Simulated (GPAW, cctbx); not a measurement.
# CuCl under hydrostatic strain (PBE): the 111 structure factor

Question: how do the X-ray and electron structure factors of 111 follow the lattice constant, and does the bonding part keep its size?

CuCl (F-43m, 8 atoms in the cube) is run at 7 fixed lattice constants; settings at the smallest: PBE, 600 eV, 8×8×8 k-points, Fermi–Dirac width 0.02 eV. All densities: GPAW, PBE, all-electron density rebuilt from PAW, static atoms, no spin–orbit coupling; “free” means superposed spherical PBE atoms. F and V are absolute values.

| a (Å) | d (Å) | F free (e) | F crystal (e) | ΔF (e) | V free (V) | V crystal (V) | Δρ at the bond midpoint (e/Å³) |
| --- | --- | --- | --- | --- | --- | --- | --- |
| 5.2128 | 3.0096 | 111.66 | 111.72 | +0.07 | 6.859 | 6.814 | +0.06 |
| 5.2942 | 3.0566 | 112.16 | 112.22 | +0.07 | 6.607 | 6.562 | +0.06 |
| 5.3648 | 3.0974 | 112.57 | 112.64 | +0.07 | 6.398 | 6.354 | +0.06 |
| 5.5006 | 3.1758 | 113.35 | 113.41 | +0.07 | 6.019 | 5.975 | +0.05 |
| 5.5712 | 3.2165 | 113.73 | 113.80 | +0.06 | 5.834 | 5.790 | +0.05 |
| 5.6472 | 3.2604 | 114.14 | 114.20 | +0.06 | 5.642 | 5.598 | +0.04 |

**Problem.** Fit |V(111)| of the crystal against a and predict it at a = 5.4300 Å.

Take x = a − 5.4. Least squares by hand for |V| = A + B·x, n = 6: Σx = 0.19080, Σy = 37.0930, Σx² = 0.148014, Σxy = 0.7827. B = (nΣxy − ΣxΣy)/(nΣx² − (Σx)²) = -2.7961, A = (Σy − BΣx)/n = 6.2711. Residuals: +0.019, -0.005, -0.016, -0.015, -0.002, +0.018 V.

At x = 0.0300 the line gives 6.187 V.

A parabola through the same points has an x² coefficient of +0.7989 (r.m.s. residual 0.001, against 0.014 for the line) and gives 6.168 V.

The withheld run gives 6.168 V: the line misses by +0.019 and the parabola by 0.000 V, on a range of 1.216 V across the series. Its full row: a (Å) 5.4300, d (Å) 3.1350, F free (e) 112.95, F crystal (e) 113.01, ΔF (e) +0.07, V free (V) 6.212, V crystal (V) 6.168, Δρ at the bond midpoint (e/Å³) +0.05.

|V| falls by 0.152 V, or 2.5 %, for each per cent of expansion. The bonding part ΔF goes from +0.07 e at the smallest cell to +0.06 e at the largest, nearly constant. In V it is worth -0.7 to -0.8 %.

Wall times in the study that this comes from, which may hold more runs than are used here (CuCl), on shared hosts:

| program | run | level | atoms | k-mesh | cutoff | hardware | runs | wall time |
| --- | --- | --- | --- | --- | --- | --- | --- | --- |
| GPAW | SCF and density | PBE | 2 | 8×8×8 | 600 eV | 4 MPI ranks of Arm Neoverse N1 | 1 | 12 s |
| cctbx | structure factors | – | – | – | – | 1 thread of Arm Neoverse N1 | 7 | 0.41 to 0.52 s each |
| GPAW | SCF and density | PBE | 2 | 7×7×7 | 600 eV | 4 MPI ranks of Arm Neoverse N1 | 6 | 9 to 11 s each |

Each time is that of one step. Some steps read the files of earlier runs, which need not all be listed here.
